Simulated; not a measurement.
## Simulated STM of 2 layers of LiF on Fe(100)

Aim: Tersoff-Hamann images and vacuum spectra of 2 layers of LiF on Fe(100).

Main program and level: unnamed code; plane-wave DFT, PBE-D3(BJ), built-in PAW, in the first sound run; inputs show where later runs differ.

This is a report of a sequence of runs, with most program output left out.

### Step 1. Starting point

The cell holds 8 atoms: 4 Fe, 2 F and 2 Li. Its edges and angles: a = 2.850 Å, b = 2.850 Å, c = 25.920 Å, α = 90.0°, β = 90.0°, γ = 90.0°. Vacuum lies along c.

### Step 2. Relaxing the slab

The structure is relaxed first, because levels and dipoles at a surface follow the positions of the outer atoms.

Contents of input.yaml:

```yaml
crystal:
  lattice:
    - [2.84964033, 0.0, 0.0]
    - [0.0, 2.84964033, 0.0]
    - [0.0, 0.0, 25.92]
  atoms:
    - { symbol: Fe, position: [0.5, 0.5, 0.3279320988], spin: 2.5 }
    - { symbol: Fe, position: [0.0, 0.0, 0.3832947531], spin: 2.5 }
    - { symbol: Fe, position: [0.5, 0.5, 0.4386574074], spin: 2.5 }
    - { symbol: Fe, position: [0.0, 0.0, 0.4940200617], spin: 2.5 }
    - { symbol: F, position: [0.0, 0.0, 0.5943287037] }
    - { symbol: Li, position: [0.5, 0.5, 0.5943287037] }
    - { symbol: F, position: [0.5, 0.5, 0.6720679012] }
    - { symbol: Li, position: [0.0, 0.0, 0.6720679012] }
magnetization:
  spin_polarized: true
kpoints:
  mp_grid: { grid: [10, 10, 1] }
hamiltonian:
  xc: pbe
  dispersion: d3bj
scf:
  occupations: { method: fermi_dirac, width: 0.1 }
  convergence: { dr2_threshold: 1.0e-08 }
efield:
  axis: 3
  dipole_correction: true
  ramp_position: 0.97
  ramp_width: 0.06
relax:
  f_tol: 0.015
  max_steps: 90
  constraints: [{ sites: [0, 1] }]
output:
  write_potential: true
  write_density: true
  volumetric_format: npy
```

Started as:

```console
dft run input.yaml --threads 4 --pin off --max-ram 6144MiB --backend cpu --events-out ev --progress --plain --runs-dir out
```

Elapsed: 66 s, on 4 threads of Intel Xeon at 2.60GHz (Ice Lake), shared host; peak memory 0.85 GiB; 4.2 min of CPU time.

Relaxation path:

```
step  energy less that of the first step (eV)  largest force component (eV/Å)
   1                                   0.0000                          0.4769
   2                                  -0.0401                          0.3130
   3                                  -0.0648                          0.0859
   4                                  -0.0664                          0.0252
   5                                  -0.0665                          0.0076
```

Forces are held to the 8 operations that the run works with; a distortion that breaks them can't arise in this run.

The atoms that moved most (Å):

```
atom     dx     dy      dz  length
 Li8  0.000  0.000  -0.376   0.376
 Li6  0.000  0.000  -0.362   0.362
  F5  0.000  0.000  -0.328   0.328
  F7  0.000  0.000  -0.313   0.313
 Fe4  0.000  0.000  -0.060   0.060
 Fe3  0.000  0.000   0.034   0.034
```

The relaxed structure:

```cif
data_structure
_symmetry_space_group_name_H-M 'P 1'
_symmetry_Int_Tables_number 1
_cell_length_a 2.8496
_cell_length_b 2.8496
_cell_length_c 25.9200
_cell_angle_alpha 90.000
_cell_angle_beta 90.000
_cell_angle_gamma 90.000
_cell_volume 210.48
loop_
_atom_site_label
_atom_site_type_symbol
_atom_site_fract_x
_atom_site_fract_y
_atom_site_fract_z
_atom_site_occupancy
Fe1 Fe 0.50000 0.50000 0.32793 1
Fe2 Fe 0.00000 0.00000 0.38329 1
Fe3 Fe 0.50000 0.50000 0.43996 1
Fe4 Fe 0.00000 0.00000 0.49169 1
F5 F 0.00000 0.00000 0.58166 1
Li6 Li 0.50000 0.50000 0.58038 1
F7 F 0.50000 0.50000 0.66000 1
Li8 Li 0.00000 0.00000 0.65756 1
```

Numbers from this step:

| Item | Value |
| --- | --- |
| energy at zero smearing | -19953.0059 eV |
| total moment | 10.73 μB |
| site moments | 2.939, 2.463, 2.373, 2.818, 0.02263, -0.001756, 4.32e-4, 5.35e-4 μB |
| work function, upper face | 2.484 eV |
| work function, lower face | 3.925 eV |
| dipole along the normal | 0.06466 e·Å |
| step between the vacuum levels | -1.441 eV |

Site moment by atom:

```
atom  site moment (μB)
 Fe1              2.94
 Fe2              2.46
 Fe3              2.37
 Fe4              2.82
  F5              0.02
 Li6              0.00
  F7              0.00
 Li8              0.00
```

The relaxation took 5 steps and lowered the energy by 0.066 eV; the largest force on the free atoms ends at 0.0076 eV/Å.

The work function of the upper face is 2.48 eV.

### Step 3. Images and spectra

This step: plane-wave DFT, PBE-D3(BJ), built-in PAW; Tersoff-Hamann images.

In the Tersoff-Hamann model the current follows the density of the states between the Fermi level and the bias, at the tip's place. That density is a faint tail, so the mesh is dense, empty bands are added and converged tightly, and narrow windows give the spectrum.

Contents of input.yaml:

```yaml
crystal:
  lattice:
    - [2.84964033, 0.0, 0.0]
    - [0.0, 2.84964033, 0.0]
    - [0.0, 0.0, 25.92]
  atoms:
    - { symbol: Fe, position: [0.5, 0.5, 0.3279320988], spin: 2.5 }
    - { symbol: Fe, position: [0.0, 0.0, 0.3832947531], spin: 2.5 }
    - { symbol: Fe, position: [0.5, 0.5, 0.4399603853], spin: 2.5 }
    - { symbol: Fe, position: [0.0, 0.0, 0.4916875532], spin: 2.5 }
    - { symbol: F, position: [0.0, 0.0, 0.5816637208] }
    - { symbol: Li, position: [0.5, 0.5, 0.580375299] }
    - { symbol: F, position: [0.5, 0.5, 0.6599964678] }
    - { symbol: Li, position: [0.0, 0.0, 0.6575597689] }
magnetization:
  spin_polarized: true
kpoints:
  mp_grid: { grid: [22, 22, 1] }
hamiltonian:
  xc: pbe
  dispersion: d3bj
scf:
  occupations: { method: fermi_dirac, width: 0.05 }
  convergence: { dr2_threshold: 1.0e-09 }
  n_extra_bands: 18
efield:
  axis: 3
  dipole_correction: true
  ramp_position: 0.97
  ramp_width: 0.06
output:
  band_densities:
    - { e_range: [-0.05, 0] }
    - { e_range: [-0.4, 0] }
    - { e_range: [-1.2, 0] }
    - { e_range: [0, 0.05] }
    - { e_range: [0, 0.4] }
    - { e_range: [0, 1.2] }
    - { e_range: [-2.0, -1.8] }
    - { e_range: [-1.8, -1.6] }
    - { e_range: [-1.6, -1.4] }
    - { e_range: [-1.4, -1.2] }
    - { e_range: [-1.2, -1.0] }
    - { e_range: [-1.0, -0.8] }
    - { e_range: [-0.8, -0.6] }
    - { e_range: [-0.6, -0.4] }
    - { e_range: [-0.4, -0.2] }
    - { e_range: [-0.2, 0.0] }
    - { e_range: [0.0, 0.2] }
    - { e_range: [0.2, 0.4] }
    - { e_range: [0.4, 0.6] }
    - { e_range: [0.6, 0.8] }
    - { e_range: [0.8, 1.0] }
    - { e_range: [1.0, 1.2] }
    - { e_range: [1.2, 1.4] }
    - { e_range: [1.4, 1.6] }
    - { e_range: [1.6, 1.8] }
    - { e_range: [1.8, 2.0] }
  band_residual_tolerance: 0.0001
  dos: { projected: true, e_range: [-5, 4] }
  write_potential: true
  write_density: true
  volumetric_format: npy
basis:
  ecutwfc: "600 eV"
```

It took 2.5 min on 4 threads; peak memory 3.3 GiB.

This step gave:

```yaml
energy_at_zero_smearing: -19953.0274 eV
total_moment: 10.86 μB
site_moments: 2.956, 2.498, 2.414, 2.843, 0.02322, -0.001679, 4.54e-4, 5.39e-4 μB
work_function_upper_face: 2.464 eV
work_function_lower_face: 3.922 eV
dipole_along_the_normal: 0.06542 e·Å
decay_constant_at_minus_0p05_v: 0.9931 Å⁻¹
decay_constant_at_minus_0p4_v: 0.8960 Å⁻¹
decay_constant_at_minus_1p2_v: 0.9140 Å⁻¹
decay_constant_at_plus_0p05_v: 1.014 Å⁻¹
decay_constant_at_plus_0p4_v: 0.9611 Å⁻¹
decay_constant_at_plus_1p2_v: 0.5861 Å⁻¹
step_between_the_vacuum_levels: -1.458 eV
```

Tip height over the top atom over a1 and a2. Constant current at the density 3.033e-10 e/Å^3, sample bias +0.05 V, tip polarisation 0.4 along the up spin.

Values in Å, 12 rows by 16 columns, each cell a mean:
```
4.988 4.988 4.989 4.990 4.993 4.995 4.997 4.998 4.998 4.998 4.996 4.994 4.992 4.990 4.988 4.988
4.989 4.989 4.990 4.992 4.995 4.997 5.000 5.002 5.002 5.001 4.999 4.997 4.994 4.992 4.989 4.989
4.991 4.991 4.993 4.995 4.999 5.001 5.004 5.006 5.006 5.006 5.003 5.001 4.997 4.995 4.992 4.991
4.994 4.995 4.997 4.999 5.003 5.006 5.010 5.011 5.012 5.011 5.008 5.006 5.001 4.999 4.996 4.994
4.996 4.997 5.000 5.003 5.007 5.010 5.015 5.017 5.018 5.016 5.013 5.009 5.005 5.002 4.999 4.997
4.998 4.999 5.002 5.004 5.009 5.013 5.017 5.020 5.021 5.020 5.016 5.012 5.007 5.004 5.000 4.998
4.997 4.998 5.001 5.004 5.008 5.012 5.016 5.019 5.020 5.018 5.015 5.011 5.007 5.003 5.000 4.998
4.995 4.996 4.999 5.001 5.005 5.008 5.012 5.014 5.015 5.014 5.011 5.008 5.003 5.001 4.998 4.996
4.992 4.993 4.995 4.997 5.001 5.004 5.007 5.009 5.010 5.008 5.006 5.003 4.999 4.997 4.994 4.993
4.990 4.990 4.992 4.994 4.997 4.999 5.002 5.004 5.004 5.003 5.001 4.999 4.995 4.993 4.991 4.990
4.988 4.988 4.989 4.991 4.994 4.996 4.998 5.000 5.000 4.999 4.998 4.995 4.992 4.990 4.989 4.988
4.988 4.988 4.988 4.990 4.992 4.994 4.996 4.998 4.998 4.997 4.996 4.994 4.991 4.989 4.988 4.988
```
Columns: a1 from 0 to 0.958; rows upwards: a2 from 0 to 0.958.

Tip height over the top atom over a1 and a2. Constant current at the density 2.904e-09 e/Å^3, sample bias +0.4 V.

Values in Å, 12 rows by 16 columns, each cell a mean:
```
4.986 4.987 4.987 4.989 4.992 4.994 4.997 4.998 4.999 4.998 4.996 4.994 4.991 4.989 4.987 4.987
4.987 4.988 4.989 4.991 4.995 4.997 5.000 5.002 5.002 5.001 4.999 4.997 4.993 4.991 4.989 4.988
4.990 4.991 4.993 4.995 4.999 5.002 5.005 5.006 5.007 5.006 5.004 5.001 4.997 4.995 4.992 4.990
4.993 4.994 4.997 4.999 5.004 5.007 5.010 5.012 5.013 5.012 5.009 5.006 5.002 4.999 4.996 4.994
4.996 4.997 5.000 5.003 5.007 5.011 5.016 5.018 5.019 5.017 5.014 5.010 5.006 5.002 4.999 4.997
4.998 4.999 5.002 5.005 5.009 5.013 5.018 5.022 5.022 5.021 5.016 5.012 5.008 5.004 5.000 4.998
4.997 4.998 5.001 5.004 5.009 5.012 5.017 5.020 5.021 5.020 5.015 5.012 5.006 5.003 5.000 4.998
4.995 4.996 4.999 5.001 5.006 5.009 5.013 5.015 5.016 5.015 5.012 5.008 5.004 5.001 4.997 4.995
4.992 4.993 4.995 4.997 5.001 5.004 5.008 5.009 5.010 5.009 5.006 5.004 5.000 4.997 4.994 4.992
4.989 4.989 4.991 4.993 4.997 4.999 5.002 5.004 5.004 5.003 5.001 4.999 4.995 4.993 4.990 4.989
4.987 4.987 4.988 4.990 4.993 4.996 4.998 5.000 5.000 4.999 4.997 4.995 4.992 4.990 4.987 4.987
4.986 4.987 4.987 4.989 4.992 4.993 4.996 4.998 4.998 4.997 4.995 4.993 4.990 4.988 4.987 4.986
```
Columns: a1 from 0 to 0.958; rows upwards: a2 from 0 to 0.958.

Tip height over the top atom over a1 and a2. Constant current at the density 3.151e-07 e/Å^3, sample bias -0.4 V.

Values in Å, 12 rows by 16 columns, each cell a mean:
```
2.94 2.95 2.95 2.96 2.97 2.98 2.99 3.00 3.00 3.00 2.99 2.98 2.97 2.96 2.95 2.94
2.95 2.96 2.96 2.97 2.98 2.99 3.00 3.01 3.01 3.01 3.00 2.99 2.98 2.97 2.96 2.95
2.97 2.97 2.98 2.99 3.00 3.01 3.02 3.02 3.02 3.02 3.01 3.01 2.99 2.98 2.97 2.97
2.98 2.98 2.99 3.00 3.01 3.02 3.03 3.04 3.04 3.04 3.03 3.02 3.01 3.00 2.99 2.98
2.99 2.99 3.00 3.01 3.02 3.03 3.04 3.05 3.05 3.05 3.04 3.03 3.02 3.01 3.00 2.99
3.00 3.00 3.01 3.02 3.03 3.04 3.05 3.05 3.05 3.05 3.04 3.04 3.02 3.01 3.00 3.00
2.99 3.00 3.01 3.01 3.03 3.04 3.05 3.05 3.05 3.05 3.04 3.04 3.02 3.01 3.00 3.00
2.99 2.99 3.00 3.01 3.02 3.03 3.04 3.04 3.04 3.04 3.04 3.03 3.01 3.00 2.99 2.99
2.97 2.98 2.98 2.99 3.01 3.02 3.02 3.03 3.03 3.03 3.02 3.01 3.00 2.99 2.98 2.97
2.96 2.96 2.97 2.98 2.99 3.00 3.01 3.01 3.02 3.01 3.01 3.00 2.99 2.98 2.97 2.96
2.95 2.95 2.96 2.97 2.98 2.99 3.00 3.00 3.00 3.00 2.99 2.99 2.97 2.96 2.95 2.95
2.94 2.94 2.95 2.96 2.97 2.98 2.99 2.99 3.00 2.99 2.99 2.98 2.97 2.96 2.95 2.94
```
Columns: a1 from 0 to 0.958; rows upwards: a2 from 0 to 0.958.

Tip height over the top atom over a1 and a2. Constant current at the density 8.840e-09 e/Å^3, sample bias -0.4 V.

Ten even steps from '_' (4.996 Å) to '@' (5.012 Å):
```
..________________..............________________
________________..................______________
______________..........::..........____________
____________......::::::::::::::......__________
__________......::--------------::......________
________......::------======------::......______
______......::----======++======----::......____
____......::----====++******++====----::......__
........::----====****######****====----::......
........::----==++**%%%%%%%%%%**++==----::......
........::--====**##%%@@@@@@%%##**====--::......
......::::--==++**##%%@@@@@@%%##**++==--::::....
........::--====**##%%@@@@@@%%##**====--::......
........::----==++**%%%%%%%%%%**++==----::......
........::----====****######****====----::......
____......::----====++******++====----::......__
______......::----======++======----::......____
________......::------======------::......______
__________......::--------------::......________
____________......::::::::::::::......__________
______________..........::..........____________
________________..................______________
..________________..............________________
....______________..............______________..
```
Columns: a1 from 0 to 0.958; rows upwards: a2 from 0 to 0.958.

Density over a1 and a2. Constant height 5 Å over the top atom, sample bias +1.2 V, tip polarisation 0.4 along the up spin.

Ten even steps from '0' (2.45 × 1e-7 e/Å³) to '9' (2.49 × 1e-7 e/Å³):
```
554321100000000000112345
444321000000000000012344
333211000000000000011233
222111000001110000011122
111110011111111111001111
110000111122222111100001
000001111233333211110000
000001112344544321110000
000001123456665432110000
000001234568886543210000
000011234689998643211000
000011235689998653211000
000011234689998643211000
000001234568886543210000
000001123456665432110000
000001112344544321110000
000001111233333211110000
110000111122222111100001
111110011111111111001111
222111000001110000011122
333211000000000000011233
444321000000000000012344
554321100000000000112345
654321100000000000112345
```
Columns: a1 from 0 to 0.958; rows upwards: a2 from 0 to 0.958.

Table of local density of states 4 A over the top atom by energy, zero at the Fermi level; values in e/(Å³ eV):

| energy (eV) | mean over the cell | over F (atom 7) | over Li (atom 8) |
| --- | --- | --- | --- |
| -1.90 | 5.3e-9 | 6.0e-9 | 4.9e-9 |
| -1.70 | 7.5e-9 | 7.5e-9 | 7.8e-9 |
| -1.50 | 9.3e-9 | 1.1e-8 | 7.8e-9 |
| -1.30 | 1.8e-7 | 1.9e-7 | 1.7e-7 |
| -1.10 | 1.5e-8 | 1.7e-8 | 1.4e-8 |
| -0.90 | 2.2e-8 | 2.4e-8 | 2.0e-8 |
| -0.70 | 5.4e-8 | 5.7e-8 | 5.1e-8 |
| -0.50 | 2.4e-7 | 2.5e-7 | 2.4e-7 |
| -0.30 | 1.7e-7 | 1.8e-7 | 1.7e-7 |
| -0.10 | 9.0e-8 | 9.3e-8 | 8.8e-8 |
| -0.03 | 9.1e-8 | 8.8e-8 | 9.5e-8 |
| 0.03 | 5.5e-8 | 5.9e-8 | 5.2e-8 |
| 0.10 | 6.5e-8 | 7.0e-8 | 6.0e-8 |
| 0.30 | 3.0e-8 | 3.3e-8 | 2.8e-8 |
| 0.50 | 4.5e-8 | 4.7e-8 | 4.3e-8 |
| 0.70 | 5.6e-8 | 5.5e-8 | 5.8e-8 |
| 0.90 | 2.2e-6 | 2.3e-6 | 2.2e-6 |
| 1.10 | 4.2e-6 | 4.2e-6 | 4.2e-6 |
| 1.30 | 4.2e-5 | 4.2e-5 | 4.2e-5 |
| 1.50 | 8.3e-5 | 8.4e-5 | 8.3e-5 |
| 1.70 | 0.00219 | 0.00220 | 0.00219 |
| 1.90 | 0.00405 | 0.00406 | 0.00405 |

Spin polarisation of the vacuum states at 4 A against energy, zero at the Fermi level:

```
energy (eV)  mean over the cell  over F (atom 7)  over Li (atom 8)
      -1.90               0.390            0.404             0.383
      -1.70               0.168          -0.0560             0.367
      -1.50               0.155           0.0461             0.296
      -1.30               0.912            0.889             0.936
      -1.10               0.162           0.0307             0.319
      -0.90               0.249            0.198             0.304
      -0.70               0.282            0.252             0.311
      -0.50               0.910            0.897             0.923
      -0.30               0.861            0.835             0.888
      -0.10               0.327            0.350             0.302
      -0.03              -0.876           -0.889            -0.864
       0.03              -0.489           -0.487            -0.491
       0.10              -0.191           -0.154            -0.234
       0.30              -0.204           -0.258            -0.145
       0.50              -0.757           -0.770            -0.743
       0.70             -0.0304          -0.0883            0.0216
       0.90              -0.961           -0.966            -0.956
       1.10              -0.992           -0.992            -0.991
       1.30              -0.998           -0.998            -0.997
       1.50               0.145            0.143             0.146
       1.70             -0.0558          -0.0560           -0.0559
       1.90              0.0745           0.0742            0.0744
```

States from 0 to 1.2 eV. Planar mean of the window's density against height over the top atom:

```csv
height over the top atom (Å),planar mean of the window's density (e/Å³)
1.50,1.8e-5
1.75,1.4e-5
2.00,1.2e-5
2.25,9.1e-6
2.50,7.1e-6
2.75,5.5e-6
3.00,4.2e-6
3.25,3.2e-6
3.50,2.4e-6
3.75,1.8e-6
4.00,1.3e-6
4.25,9.9e-7
4.50,7.3e-7
4.75,5.5e-7
5.00,4.1e-7
5.25,3.0e-7
5.50,2.2e-7
5.75,1.7e-7
6.00,1.2e-7
6.25,9.3e-8
6.50,7.0e-8
6.75,5.2e-8
7.00,4.0e-8
```

Projected DOS per atom over height of the atomic layer and energy from the Fermi level. Layers: Fe Fe Fe Fe LiF LiF from below.

Ten even steps from '0' (0.00 states/eV) to '9' (3.69 states/eV), each cell a mean:
```
000000
000000
000000
011000
244200
244400
544300
211100
310200
521600
233200
244200
599600
677600
432300
633600
733500
433300
333300
222200
122200
011000
```
Columns: height of the atomic layer (Å) from 8.5 to 17.1 (not evenly spaced); rows upwards: energy from the Fermi level (eV) from -4.97 to 3.92.

Site moment by atom:

| atom | site moment (μB) |
| --- | --- |
| Fe1 | 2.96 |
| Fe2 | 2.50 |
| Fe3 | 2.41 |
| Fe4 | 2.84 |
| F5 | 0.02 |
| Li6 | 0.00 |
| F7 | 0.00 |
| Li8 | 0.00 |

Spin density in the ca plane at fractional y = 0.000, with atoms of Fe and F and Li within 0.2 Å of it.

Values in e/Å³, 5 rows by 16 columns, each cell a mean:
```
0.0 0.0 0.9 1.2 0.0 1.6 0.8 0.0 0.0 0.0 0.0 0.0 0.0 0.0 0.0 0.0
0.0 0.0 0.0 0.1 0.0 0.1 0.1 0.0 0.0 0.0 0.0 0.0 0.0 0.0 0.0 0.0
0.0 0.0 0.0 0.0 0.0 0.0 0.0 0.0 0.0 0.0 0.0 0.0 0.0 0.0 0.0 0.0
0.0 0.0 0.1 0.2 0.0 0.3 0.2 0.0 0.0 0.0 0.0 0.0 0.0 0.0 0.0 0.0
0.0 0.0 1.4 2.0 0.0 2.6 1.3 0.0 0.0 0.0 0.0 0.0 0.0 0.0 0.0 0.0
```
Columns run along c (16.0 Å, from fractional 0.27 to 0.89 of the cell), rows up along a (2.8 Å). Atoms in or near the plane, at fractional coordinates: Fe at (0.38, 0.00), Fe at (0.49, 0.00), F at (0.58, 0.00), Li at (0.66, 0.00).

Band density in the ca plane at fractional y = 0.000, with atoms of Fe and F and Li within 0.2 Å of it.

Ten steps, logarithmic in the rise over the least value, from '0' (0.00 Å⁻³) to '9' (0.18 Å⁻³), each cell a mean:
```
00111136762012588630011100000000000000000000
01111123331002444421000000000000000000000000
01111111010001111210000000000000000000000000
01111100000000001110000000000000000000000000
01111110000000111110000000000000000000000000
01111122121001232321000000000000000000000000
01111135552012577630001000000000000000000000
00011127862012599720012100000000000000000000
```
Columns run along c (16.0 Å, from fractional 0.27 to 0.89 of the cell), rows up along a (2.8 Å). Atoms in or near the plane, at fractional coordinates: Fe at (0.38, 0.00), Fe at (0.49, 0.00), F at (0.58, 0.00), Li at (0.66, 0.00).

Band density in the ca plane at fractional y = 0.000, with atoms of Fe and F and Li within 0.2 Å of it.

Ten steps, logarithmic in the rise over the least value, from '0' (0.00 Å⁻³) to '9' (0.65 Å⁻³), each cell a mean:
```
01111247873112589620022100000000000000000000
11111234442111344321000000000000000000000000
11111111111011111211000000000000000000000000
11121110000000011111000000000000000000000000
11111111011001111111000000000000000000000000
11111222221111222221000000000000000000000000
01111246763112467521011000000000000000000000
01111248983112599620033100000000000000000000
```
Columns run along c (16.0 Å, from fractional 0.27 to 0.89 of the cell), rows up along a (2.8 Å). Atoms in or near the plane, at fractional coordinates: Fe at (0.38, 0.00), Fe at (0.49, 0.00), F at (0.58, 0.00), Li at (0.66, 0.00).

By hand: a state at energy E under a flat barrier decays with κ = 0.512 √(barrier in eV) Å⁻¹. For the window at +0.05 V the mean barrier is 2.46 − (+0.03) = 2.44 eV, so κ = 0.80 Å⁻¹ for states at the zone centre; the fit gives 1.01 Å⁻¹. It is larger, as for states with momentum along the surface, which decay faster.

Over the biases and setpoints the corrugation runs from 0.013 to 0.19 Å.

[end of part 1 of 2]

[Logs are printed without paths, hosts, clocks, repeated set-up lines and the standing remarks that a program may print on its own settings, such as how far it seeks lower states.]

[Hosts, paths, dates, database ids (printed as entryN), source tags and the programs' standing remarks are cut or masked in the printed files.]
